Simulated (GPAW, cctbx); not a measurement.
# What do these deviations say about the bonding?

ScAl, Pm-3m (no. 221), a = 3.3764 Å, b = 3.3764 Å, c = 3.3764 Å, α = 90.00°, β = 90.00°, γ = 90.00°.

```
atom  mult.    x    y    z
 Sc1      1    0    0    0
 Al1      1  1/2  1/2  1/2
```

The structure was built from the caesium chloride structure type, with a starting volume within about 10 % of a database entry's, and then relaxed; it need not be the stable form.

Absolute values of the static structure factors of the conventional cell from DFT (PBE, GPAW) against free spherical atoms, in electrons:

```
hkl  d (Å)  free atoms  crystal
010  3.376        6.57     6.56
011  2.388       23.85    23.70
111  1.949        5.17     5.26
020  1.688       20.42    20.46
021  1.510        4.18     4.18
121  1.378       18.14    18.16
022  1.194       16.45    16.45
122  1.125        3.22     3.18
030  1.125        3.22     3.20
031  1.068       15.13    15.15
```

**Question.** Which way does charge move, and which reflections show it best?

Project each element's phase sum on the total phase. At low angle |F| should rise if density moves to atoms that scatter in phase and fall if it moves to atoms that scatter against it.

| hkl | Sc in phase | Al in phase | change (e) | (%) |
| --- | --- | --- | --- | --- |
| 010 | +1.0 | -1.0 | -0.01 | -0.2 |
| 011 | +1.0 | +1.0 | -0.15 | -0.6 |
| 111 | +1.0 | -1.0 | +0.10 | +1.9 |
| 020 | +1.0 | +1.0 | +0.04 | +0.2 |
| 021 | +1.0 | -1.0 | 0.00 | 0.0 |
| 121 | +1.0 | +1.0 | +0.02 | +0.1 |
| 022 | +1.0 | +1.0 | +0.01 | 0.0 |
| 122 | +1.0 | -1.0 | -0.04 | -1.3 |

Low-angle reflections that set elements apart and change by more than 0.05 e: 111. The real-space density gives Voronoi charges Sc +0.07, Al -0.07 e. The rule read on the reflections points the other way from these charges in every case, so the two measures disagree on the direction. The reflections see the density near the nuclei and the atoms' change of size and shape; Voronoi cells count what crosses the midplanes.

Measured cost of the runs behind these results (ScAl), on shared hosts:

| program | run | level | atoms | k-mesh | cutoff | hardware | wall time |
| --- | --- | --- | --- | --- | --- | --- | --- |
| GPAW | relaxation | PBE | 2 | 6×6×6 | 570 eV | 4 MPI ranks of Arm Neoverse V1 | 9.2 s |
| GPAW | SCF and density | PBE | 2 | 7×7×7 | 450 eV | 4 MPI ranks of Arm Neoverse V1 | 5 s |
| cctbx | structure factors | – | – | – | – | 1 thread of Arm Neoverse V1 | 0.67 s |

Each time is that of one step. Some steps read the files of earlier runs, which need not all be listed here.

[Outputs are excerpts: Python notices, other lines and further rows are left out; steps that failed or that the build refused (PBEsol, TPSS) are not shown.]

[Logs are printed without paths, hosts, clocks, repeated set-up lines and the standing remarks that a program may print on its own settings, such as how far it seeks lower states.]
